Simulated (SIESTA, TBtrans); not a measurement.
# Green-function transport: 1,7-heptanedithiolate between adatoms on two Au(111) faces, 3 x 3 cell, part 2 of 2

Aim: how much does the transmission of 1,7-heptanedithiolate between adatoms on two Au(111) faces, 3 x 3 cell hang on the level of theory, and what does each level cost? The current runs along the third cell vector; the first and last atoms are layers of the leads.

SIESTA 5.4.2 and TBtrans 5.4.2; PBE, numerical atomic orbitals (DZP), PseudoDojo norm-conserving files converted to PSML; other levels are named step by step (the session's first sound run).

So far. Step 2 (One principal layer of the lead): SIESTA lists orbital radii in bohr. The longest on the lead's atoms, 6.13 bohr, is 3.24 Å, so two such orbitals overlap up to 6.49 Å; the nearest atoms of layers two apart are 9.78 Å apart. The projectors of the pseudopotentials let the Hamiltonian reach a little farther than the overlap. Step 3 (The junction at zero bias, case PBE, DZP): This run is periodic; the leads' self-energies come in only at the next step.

### Step 4. Transmission at zero bias, case PBE, DZP

This step: PBE, numerical atomic orbitals (DZP), PseudoDojo norm-conserving files converted to PSML; Hamiltonian of the periodic cell between leads' self-energies (TBtrans 5.4.2).

T(E) comes from the Green function of the saved Hamiltonian with both leads attached, energy by energy.

TBT.fdf reads:

```
TS.Voltage 0 eV
TBT.HS DEV.TSHS
%block TBT.k
  4 0 0 0.0
  0 4 0 0.0
  0 0 1 0.0
%endblock TBT.k
%block TBT.Contour.line
  from -1.02 eV to 1.02 eV
  delta 0.04 eV
  method mid-rule
%endblock TBT.Contour.line
TBT.T.Bulk true
TBT.DOS.Gf true
TBT.T.Eig 3
TBT.Elecs.Eta 0.0001 eV
%include DEV.fdf
```

On the command line:

```sh
$ OMP_NUM_THREADS=1 mpirun -n 4 tbtrans TBT.fdf > dzp.tbt0.out
```

The program printed:

```text
[set-up: chosen lines alone; mixer, timer, moment and ruler lines and repeats of a warning are left out throughout]
                           *  WELCOME TO TBtrans  *
reinit: Reading from file TBT.fdf
reinit: System Label: DEV
tbt: Number of transport k-points = 10
tbt: Electronic temperature (reference)             =  300.0000 K
tbt: No applied bias
tbt:           >> Electrodes <<
tbt: >> Left
tbt:   Chemical shift                               =    0.000000 eV
tbt:   Electronic temperature                       =  300.000000 K
tbt:   Electrode self-energy imaginary Eta          =  0.1000E-03 eV
tbt: >> Right
tbt:   Chemical shift                               =    0.000000 eV
tbt:   Electronic temperature                       =  300.000000 K
tbt:   Electrode self-energy imaginary Eta          =  0.1000E-03 eV
ts:              >> TBtrans contour <<
 Left principal cell is perfect!
 Right principal cell is perfect!
Region (43): [A]-device
  [ 28 -- 70 ]
  [ 1 -- 27 ]
  [ 28 -- 35 ]
  [ 71 -- 97 ]
  [ 53 -- 70 ]
Region (5): [TRI] device region
tbt: [memory] sum of electrode and sparse: 52.778 MB
tbt: Estimated file size of DEV.TBT.nc: 3.125 MB
[...]
Currents (ensure entire Fermi function window):
Left -> Right, V [V] / I [A]:  0.00000     V /  0.00000     A
Left -> Right, V [V] / P [W]:  0.00000     V /  0.00000     W
```

It took 32 min on 4 MPI ranks of Arm Neoverse V1, shared host; peak memory 0.65 GiB.

This step gave:

* transmission at the Fermi level: 0.005784
* open channels of the lead: 7.685
* conductance: 0.006523 G₀
* thermopower: 79.39 μV/K

One spin. The transmission by energy, zero at the Fermi level:

```
energy (eV)  transmission
     -1.000       0.00521
     -0.920       0.00468
     -0.880       0.00441
     -0.800       0.00421
     -0.720       0.00487
     -0.640       0.00731
     -0.600        0.0102
     -0.520        0.0257
     -0.440         0.105
     -0.360         0.374
     -0.320         0.379
     -0.240         0.131
     -0.160        0.0343
     -0.120        0.0196
     -0.040       0.00850
      0.000       0.00578
      0.040       0.00396
      0.120       0.00199
      0.160       0.00147
      0.240        8.0e-4
      0.320        6.0e-4
      0.360        7.3e-4
      0.440       0.00107
      0.520        5.1e-4
      0.600        3.0e-4
      0.640        2.5e-4
      0.720        1.9e-4
      0.800        1.5e-4
      0.880        1.2e-4
      0.920        1.1e-4
      1.000        1.0e-4
```

At the mean Fermi level; k in fractions of b1, b2. Transmission by k:

```
   k1         k2  weight         t
-0.25  -2.69e-17   0.125  0.005225
    0          0  0.0625   0.02148
  0.5   5.37e-17  0.0625  0.003259
-0.25       0.25   0.125  0.003565
    0       0.25   0.125  0.005211
 0.25       0.25   0.125  0.005676
  0.5       0.25   0.125  0.004946
-0.25        0.5   0.125  0.004957
    0        0.5  0.0625  0.003237
  0.5        0.5  0.0625  0.005412
```

One spin. Table of open channels of the lead by energy, zero at the Fermi level:

energy (eV), open channels of the lead and a bar from the least value:
```
   -1.000       5.69 
   -0.920       5.69 
   -0.880       5.69 
   -0.800       5.69 
   -0.720       5.69 
   -0.640       5.69 
   -0.600       5.81 ##
   -0.520       5.81 ##
   -0.440       6.56 #############
   -0.360       6.56 #############
   -0.320       7.68 ##############################
   -0.240       7.68 ##############################
   -0.160       7.68 ##############################
   -0.120       7.68 ##############################
   -0.040       7.68 ##############################
    0.000       7.68 ##############################
    0.040       7.68 ##############################
    0.120       7.68 ##############################
    0.160       7.68 ##############################
    0.240       7.31 ########################
    0.320       7.31 ########################
    0.360       7.31 ########################
    0.440       7.31 ########################
    0.520       7.31 ########################
    0.600       7.31 ########################
    0.640       7.31 ########################
    0.720       7.31 ########################
    0.800       7.31 ########################
    0.880       7.31 ########################
    0.920       7.31 ########################
    1.000       7.31 ########################
```

Eigenchannel transmission, channel 1 against energy, zero at the Fermi level:

energy (eV), eigenchannel transmission, channel 1 and a bar:
```
   -1.000      0.005 
   -0.960      0.005 
   -0.880      0.004 
   -0.840      0.004 
   -0.800      0.004 
   -0.720      0.005 
   -0.680      0.006 
   -0.640      0.007 #
   -0.560      0.015 #
   -0.520      0.026 ##
   -0.440      0.105 ########
   -0.400      0.223 ##################
   -0.360      0.374 ##############################
   -0.280      0.245 ####################
   -0.240      0.131 ##########
   -0.200      0.066 #####
   -0.120      0.020 ##
   -0.080      0.013 #
   -0.040      0.009 #
    0.000      0.006 
    0.040      0.004 
    0.080      0.003 
    0.120      0.002 
    0.200      0.001 
    0.240      0.001 
    0.280      0.001 
    0.360      0.001 
    0.400      0.001 
    0.440      0.001 
    0.520      0.001 
    0.560      0.000 
    0.640      0.000 
    0.680      0.000 
    0.720      0.000 
    0.800      0.000 
    0.840      0.000 
    0.880      0.000 
    0.960      0.000 
    1.000      0.000
```

The conductance is 0.00652 G0. That is a thermal mean; T at the Fermi level itself gives 0.00578 G0. At the Fermi level one eigenchannel carries it, with T = 0.0058 (means over the transverse mesh). The thermopower is positive, since T(E) falls through the Fermi level. By hand: With G0 = 2e²/h = 77.48 µS, G = 0.00652 × 77.48 µS = 0.505 µS, a resistance of 1.98 MΩ a cell. Mott's formula S = −(π²k²T/3e) d ln T/dE has the factor 7.33 µV/K × eV at 300 K; T(−0.05 eV) = 0.009512 and T(+0.05 eV) = 0.003663 give a slope of -9.54 per eV and S ≈ 69.9 µV/K, against 79.4 from the full integral.

### Step 5. Self-consistent junction, 0 V, case basis SZP

This step: PBE, numerical atomic orbitals (SZP), PseudoDojo norm-conserving files converted to PSML; periodic run of the junction (SIESTA 5.4.2).

Changed here: basis SZP. A smaller basis is cheaper as a rule and a larger one more complete; the conductance shows what that is worth. The electrode was run again at this level first.

DEV.fdf reads:

```
SystemLabel DEV
NumberOfAtoms 97
NumberOfSpecies 4
%block ChemicalSpeciesLabel
  1 79 Au
  2 16 S
  3 1 H
  4 6 C
%endblock ChemicalSpeciesLabel
LatticeConstant 1.0 Ang
%block LatticeVectors
  8.845906 0.000000 0.000000
  4.422953 7.660779 0.000000
  0.000000 0.000000 34.406911
%endblock LatticeVectors
AtomicCoordinatesFormat Ang
%block AtomicCoordinatesAndAtomicSpecies
  0.000000 0.000000 1.203775 1
  1.474318 2.553593 1.203775 1
  2.948635 5.107186 1.203775 1
  2.948635 0.000000 1.203775 1
  4.422953 2.553593 1.203775 1
  5.897271 5.107186 1.203775 1
  5.897271 0.000000 1.203775 1
  7.371588 2.553593 1.203775 1
  8.845906 5.107186 1.203775 1
  1.474318 0.851198 3.611326 1
  2.948635 3.404791 3.611326 1
  4.422953 5.958384 3.611326 1
  4.422953 0.851198 3.611326 1
  5.897271 3.404791 3.611326 1
  7.371588 5.958384 3.611326 1
  7.371588 0.851198 3.611326 1
  8.845906 3.404791 3.611326 1
  10.320223 5.958384 3.611326 1
  2.948635 1.702395 6.018877 1
  4.422953 4.255988 6.018877 1
  5.897271 6.809581 6.018877 1
  5.897271 1.702395 6.018877 1
  7.371588 4.255988 6.018877 1
  8.845906 6.809581 6.018877 1
  8.845906 1.702395 6.018877 1
  10.320223 4.255988 6.018877 1
  11.794541 6.809581 6.018877 1
  4.422953 2.553593 8.185672 1
  3.614400 0.980635 9.733060 2
  5.553492 0.172668 10.890907 3
[... 61 atom lines left out ...]
  5.897271 1.702395 33.203136 1
  7.371588 4.255988 33.203136 1
  8.845906 6.809581 33.203136 1
  8.845906 1.702395 33.203136 1
  10.320223 4.255988 33.203136 1
  11.794541 6.809581 33.203136 1
%endblock AtomicCoordinatesAndAtomicSpecies
XC.Functional GGA
XC.Authors PBE
PAO.BasisSize SZP
PAO.EnergyShift 0.01 Ry
PAO.SplitNorm 0.15
Mesh.Cutoff 300 Ry
ElectronicTemperature 300 K
Spin non-polarized
MaxSCFIterations 200
SCF.MustConverge true
SCF.DM.Tolerance 0.0001
SCF.H.Tolerance 0.001 eV
SCF.Mixer.Method Pulay
SCF.Mixer.Weight 0.05
SCF.Mixer.History 10
WriteMullikenPop 1
%block kgrid.MonkhorstPack
  4 0 0 0.0
  0 4 0 0.0
  0 0 2 0.0
%endblock kgrid.MonkhorstPack
%block TS.Elecs
  Left
  Right
%endblock TS.Elecs
%block TS.Elec.Left
  HS ELEC.TSHS
  chemical-potential Left
  semi-inf-direction -A3
  electrode-position 1
  bulk false
  Eta 0.0001 eV
  Out-of-core true
  tbt.Out-of-core false
%endblock TS.Elec.Left
%block TS.Elec.Right
  HS ELEC.TSHS
  chemical-potential Right
  semi-inf-direction +A3
  electrode-position end -1
  bulk false
  Eta 0.0001 eV
  Out-of-core true
  tbt.Out-of-core false
%endblock TS.Elec.Right
%block TS.ChemPots
  Left
  Right
%endblock TS.ChemPots
%block TS.ChemPot.Left
  mu V/2
  contour.eq
    begin
      C-Left
      T-Left
    end
%endblock TS.ChemPot.Left
%block TS.Contour.C-Left
  part circle
  from -130.0 eV + V/2 to -10 kT + V/2
  points 40
  method g-legendre
%endblock TS.Contour.C-Left
%block TS.Contour.T-Left
  part tail
  from prev to inf
  points 10
  method g-fermi
%endblock TS.Contour.T-Left
%block TS.ChemPot.Right
  mu -V/2
  contour.eq
    begin
      C-Right
      T-Right
    end
%endblock TS.ChemPot.Right
%block TS.Contour.C-Right
  part circle
  from -130.0 eV - V/2 to -10 kT - V/2
  points 40
  method g-legendre
%endblock TS.Contour.C-Right
%block TS.Contour.T-Right
  part tail
  from prev to inf
  points 10
  method g-fermi
%endblock TS.Contour.T-Right
TS.Elecs.Neglect.Principal true
TS.Contours.Eq.Pole 2.5 eV
%block TS.Contours.nEq
  neq
%endblock TS.Contours.nEq
%block TS.Contour.nEq.neq
  part line
  from -|V|/2 - 5 kT to |V|/2 + 5 kT
  delta 0.02 eV
  method mid-rule
%endblock TS.Contour.nEq.neq
SaveElectrostaticPotential true
DM.UseSaveDM true
SolutionMethod diagon
TS.HS.Save true
```

On the command line:

```sh
$ OMP_NUM_THREADS=1 mpirun -n 4 siesta DEV.fdf > szp.scf0.out
```

The program printed:

```text
[...]
initatomlists: Number of atoms, orbitals, and projectors:     97  1099  2012
siesta: k-grid: Number of k-points = 23
Attempting to read DM from file... Failed...
InitMesh: MESH = 80 x 80 x 360 = 2304000
[...]
iscf     Eharris(eV)        E_KS(eV)     FreeEng(eV)     dDmax    Ef(eV) dHmax(eV)
[...]
scf:   23  -300238.458978  -300238.458988  -300238.524429  0.000472 -2.817069  0.005828
   scf:   24  -300238.458989  -300238.458989  -300238.524435  0.000168 -2.817054  0.002209
   scf:   25  -300238.458987  -300238.458988  -300238.524437  0.000052 -2.817057  0.001255
   scf:   26  -300238.458981  -300238.458985  -300238.524439  0.000057 -2.817054  0.000990
[...]
SCF Convergence by DM+H criterion
max |DM_out - DM_in|         :     0.0000566475
max |H_out - H_in|      (eV) :     0.0009898458
SCF cycle converged after 26 iterations
siesta:         Total = -300238.458985
siesta:         Fermi =      -2.817054
dhscf: Vacuum level (max, mean) =    1.861522    1.504151 eV
Job completed
```

Wall time 20 min (4 MPI ranks); peak memory 1.4 GiB.

This step gave:

```yaml
free_energy: -300238.5244 eV
fermi_energy: -2.817 eV
orbitals: 1099
```

The largest force on an atom between the electrode layers is 2.2 eV/Å, so this geometry lies well off its minimum at this level.

### Step 6. T(E) at 0 V, case basis SZP

This step: PBE, numerical atomic orbitals (SZP), PseudoDojo norm-conserving files converted to PSML; Hamiltonian of the periodic cell between leads' self-energies (TBtrans 5.4.2).

TBT.fdf is that of step 4.

On the command line:

```sh
$ OMP_NUM_THREADS=1 mpirun -n 4 tbtrans TBT.fdf > szp.tbt0.out
```

The program printed:

```text
[set-up: chosen lines alone; mixer, timer, moment and ruler lines and repeats of a warning are left out throughout]
                           *  WELCOME TO TBtrans  *
reinit: Reading from file TBT.fdf
reinit: System Label: DEV
tbt: Number of transport k-points = 10
tbt: Electronic temperature (reference)             =  300.0000 K
tbt: No applied bias
tbt:           >> Electrodes <<
tbt: >> Left
tbt:   Chemical shift                               =    0.000000 eV
tbt:   Electronic temperature                       =  300.000000 K
[...]
tbt:   Electronic temperature                       =  300.000000 K
tbt:   Electrode self-energy imaginary Eta          =  0.1000E-03 eV
ts:              >> TBtrans contour <<
 Left principal cell is perfect!
 Right principal cell is perfect!
Region (43): [A]-device
  [ 28 -- 70 ]
  [ 1 -- 27 ]
  [ 28 -- 35 ]
  [ 71 -- 97 ]
  [ 53 -- 70 ]
Region (5): [TRI] device region
tbt: [memory] sum of electrode and sparse: 28.483 MB
tbt: Estimated file size of DEV.TBT.nc: 2.162 MB
[...]
Currents (ensure entire Fermi function window):
Left -> Right, V [V] / I [A]:  0.00000     V /  0.00000     A
Left -> Right, V [V] / P [W]:  0.00000     V /  0.00000     W
```

It took 9.7 min on 4 MPI ranks; peak memory 0.4 GiB.

This step gave:

```
transmission at the Fermi level : 0.001965
conductance                     : 0.002157 G₀
thermopower                     : 70.66 μV/K
```

One spin. Transmission against energy, zero at the Fermi level:

```
energy (eV)  transmission
     -1.000       0.00148
     -0.920       0.00157
     -0.800       0.00173
     -0.720       0.00224
     -0.600       0.00576
     -0.520        0.0181
     -0.440         0.101
     -0.360         0.261
     -0.320         0.169
     -0.240        0.0369
     -0.160       0.00957
     -0.040       0.00278
      0.000       0.00196
      0.040       0.00139
      0.160        5.3e-4
      0.240        3.5e-4
      0.320        3.5e-4
      0.440        4.4e-4
      0.520        2.3e-4
      0.600        1.5e-4
      0.720        1.0e-4
      0.800        8.3e-5
      0.920        6.8e-5
      1.000        6.2e-5
```

The conductance is 0.00216 G0, 0.33 times that of the case PBE, DZP. At the Fermi level one eigenchannel carries it, with T = 0.0020 (means over the transverse mesh). The thermopower is positive, since T(E) falls through the Fermi level.

### Step 7. Levels compared

This step: transmission of one junction over levels of basis, functional and code, with cost (SIESTA post-processed).

The levels are set side by side. They share one geometry, unless a row names other leads, so they differ by the settings that each row names.

Times from shared hosts. Ladder, by row:

```
    level  program  T at E_F, sum over listed spins  conductance (G0)  r.m.s. of T(E) from the first row  core-minutes, all zero-bias steps
 PBE, DZP  TBtrans                         0.005784          0.006523                                  0                                349
basis SZP  TBtrans                         0.001965          0.002157                            0.04349                              121.8
```

1e-10 stands for smaller values and for energies where a level's lead has no channel. Transmission against energy, zero at the Fermi level:

```
energy (eV)  PBE, DZP  basis SZP
     -1.000   0.00521    0.00148
     -0.920   0.00468    0.00157
     -0.800   0.00421    0.00173
     -0.720   0.00487    0.00224
     -0.600    0.0102    0.00576
     -0.520    0.0257     0.0181
     -0.440     0.105      0.101
     -0.320     0.379      0.169
     -0.240     0.131     0.0369
     -0.160    0.0343    0.00957
     -0.040   0.00850    0.00278
      0.000   0.00578    0.00196
      0.040   0.00396    0.00139
      0.160   0.00147     5.3e-4
      0.240    8.0e-4     3.5e-4
      0.320    6.0e-4     3.5e-4
      0.440   0.00107     4.4e-4
      0.520    5.1e-4     2.3e-4
      0.600    3.0e-4     1.5e-4
      0.720    1.9e-4     1.0e-4
      0.800    1.5e-4     8.3e-5
      0.920    1.1e-4     6.8e-5
      1.000    1.0e-4     6.2e-5
```

### Step 8. Outcome

| Property | Result |
| --- | --- |
| conductance, PBE, DZP | 0.00652 G₀ |
| conductance, basis SZP | 0.00216 G₀ |

In words: The conductance is 0.00652 G0 by PBE, DZP and spans 0.00216 (basis SZP) to 0.00652 G0 (PBE, DZP) over the 2 levels of the ladder counted here; side tests aren't counted. So the choice decides the result. Among rungs that give a conductance the cost spans 122 to 349 core-minutes on shared hosts, where costs within about 30 % count as alike and the number of cycles enters too; no other level comes within 10 % of the conductance by PBE, DZP. The geometry stands as built, unrelaxed; at zero bias the first case bears forces up to 1.3 eV/Å on atoms away from the electrode layers. Semilocal functionals misplace molecular levels, as a rule towards the Fermi level. The lower face lies in the electrode layer itself, so the junction's own Hamiltonian is kept there and the leads enter by their self-energies alone. The transverse mesh and the energy step were not refined, so the conductance is not shown to be converged. Spin-orbit coupling is left out. Of the session's 7 records, 1 is not shown: repeated electrode runs and relaxations, cycles of the same form as earlier ones, some side tests of settings, or summaries that rest on unsound runs.

[Logs are printed without paths, hosts, clocks, repeated set-up lines and the standing remarks that a program may print on its own settings, such as how far it seeks lower states.]

[Hosts, paths, dates, database ids (printed as entryN), source tags and the programs' standing remarks are cut or masked in the printed files.]

[The hand estimate by Mott's formula is printed only where it lies within 25 % of the full integral.]
